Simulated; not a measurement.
**A faulty run on Ge(100) slab, H on both faces (128 atoms)**

Program: an electronic-structure code. The cell: 64 Ge and 64 H.

Contents of input.yaml:

```yaml
crystal:
  lattice:
    - [16.00324, 0.0, 0.0]
    - [0.0, 16.00324, 0.0]
    - [0.0, 0.0, 18.01019]
  atoms:
    - { symbol: Ge, position: [0.12522, 0.12382, 0.38209] }
    - { symbol: Ge, position: [0.00048, 0.12746, 0.46122] }
    - { symbol: Ge, position: [0.00148, 0.24953, 0.541] }
    - { symbol: Ge, position: [0.12959, 0.99861, 0.61756] }
    - { symbol: Ge, position: [0.12529, 0.37449, 0.37989] }
    - { symbol: Ge, position: [0.00097, 0.37698, 0.46183] }
    - { symbol: Ge, position: [0.00285, 0.49898, 0.54022] }
    - { symbol: Ge, position: [0.12498, 0.24941, 0.61761] }
    - { symbol: Ge, position: [0.12683, 0.62878, 0.38097] }
    - { symbol: Ge, position: [0.00119, 0.62524, 0.46007] }
    - { symbol: Ge, position: [0.0022, 0.75118, 0.53983] }
    - { symbol: Ge, position: [0.12543, 0.50172, 0.61901] }
    - { symbol: Ge, position: [0.12894, 0.87447, 0.38168] }
    - { symbol: Ge, position: [0.00351, 0.87389, 0.46104] }
    - { symbol: Ge, position: [0.00377, 0.99967, 0.53923] }
    - { symbol: Ge, position: [0.12746, 0.74974, 0.61532] }
    - { symbol: Ge, position: [0.37485, 0.12477, 0.38125] }
    - { symbol: Ge, position: [0.25094, 0.12637, 0.46035] }
    [... 104 atom lines left out ...]
    - { symbol: H, position: [0.87825, 0.57732, 0.66702] }
    - { symbol: H, position: [0.87732, 0.42247, 0.6671] }
    - { symbol: H, position: [0.87432, 0.79756, 0.33252] }
    - { symbol: H, position: [0.87865, 0.95184, 0.33332] }
    - { symbol: H, position: [0.87873, 0.67175, 0.66718] }
    - { symbol: H, position: [0.87566, 0.82915, 0.66488] }
kpoints:
  mp_grid: { grid: [1, 1, 1] }
hamiltonian:
  xc: pbe
scf:
  occupations: { method: fixed }
  max_iter: 50
output:
  forces: true
basis:
  ecutrho_ratio: 0
```

The run is started by

```console
dft run input.yaml --threads 8 --pin off --max-ram 15872MiB --backend cpu --events-out ev --progress --plain --runs-dir out
```

Output:

```text
Error: invalid value for `basis.ecutrho_ratio`: must be in [1, 1024]; got 0
```

The job ended after 0.05 s (8 threads of Arm Neoverse V2, shared host; peak memory 0.067 GiB).

Q: Name the fault and the fix.

A density cutoff under the waves' own: basis.ecutrho_ratio = 0.

The fix is to take out basis.ecutrho_ratio.

The program refused it before any cycle.

[Logs are printed without paths, hosts, clocks, repeated set-up lines and the standing remarks that a program may print on its own settings, such as how far it seeks lower states.]

[Hosts, paths, dates, database ids (printed as entryN), source tags and the programs' standing remarks are cut or masked in the printed files.]
